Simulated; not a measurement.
Entries from a set of simulations; values are calculated unless marked as measured.

## How settings change the result for Zr2CO2 MXene, 4 layers (80 atoms)

The cell holds 80 atoms: 16 C, 32 Zr and 32 O. Its edges and angles: a = 6.752 Å, b = 6.752 Å, c = 40.780 Å, α = 90.0°, β = 90.0°, γ = 120.0°. It derives from Zr2CO2 (Zr2CO2 MXene). 4 layers of Zr2CO2 MXene (a = 3.31 A), 2 x 2 cells, biaxial strain +2 %, every second layer slid by 0.833 of a1 + 2 a2; facing atoms 2.84, 2.72, 2.82 A apart; 14 A of vacuum. Regions: layer 1, 20 atoms (4 C, 8 Zr and 8 O); layer 2, 20 atoms (4 C, 8 Zr and 8 O); layer 3, 20 atoms (4 C, 8 Zr and 8 O); layer 4, 20 atoms (4 C, 8 Zr and 8 O). Vacuum lies along c.

```
method                                           : Kohn-Sham DFT, PBE+D4, PAW (set soft_2), plane waves (and 2 further levels or steps)
program                                          : unnamed code
settings of one run                              : cutoff 420 eV, 2×2×1 k-mesh, Fermi-Dirac occupations, smearing width 0.025 eV
cost                                             : 5 runs, 18 min in all on 4 threads of Arm Neoverse V1, shared host (the runs of this entry)
notes                                            : The program’s warnings: slots ram shed and xc potential rough in thin density. At 80 atoms the run with support functions medium takes roughly 2.8 times the time of plane waves (whose run also made extra analyses, so the like-for-like ratio is larger), in 19 SCF cycles against 12. The potential stands 5.40 eV above the highest filled level over the upper face and 5.43 eV under the lower one, a reading of the ionisation potential at this level on the run’s k-points, but a rough one: there is no dipole correction, and the values are taken inside the vacuum, not at the faces. [rest of the remark cut]
free energy per atom                             : -1952.0645 eV/atom
r.m.s. force component                           : 0.4222 eV/Å
spacing of highest filled and lowest empty level : 0.8014 eV
potential in mid-vacuum, over the Fermi level    : 5.014 eV
wall time of the 5 DFT runs                      : 18 min
```

No finished run tests a higher cutoff or a denser k-mesh on its own, so convergence there is open. Of the numerical variants, support functions medium (0.20 %) stays within 1 % of the reference; cutoff 300 eV (6.5 %) and Γ point alone (42 %) lie over 1 %. The change to functional LDA (no dispersion) moves the forces by 176 meV/Å r.m.s. (42 %).

[Logs are printed without paths, hosts, clocks, repeated set-up lines and the standing remarks that a program may print on its own settings, such as how far it seeks lower states.]

[Hosts, paths, dates, database ids (printed as entryN), source tags and the programs' standing remarks are cut or masked in the printed files.]
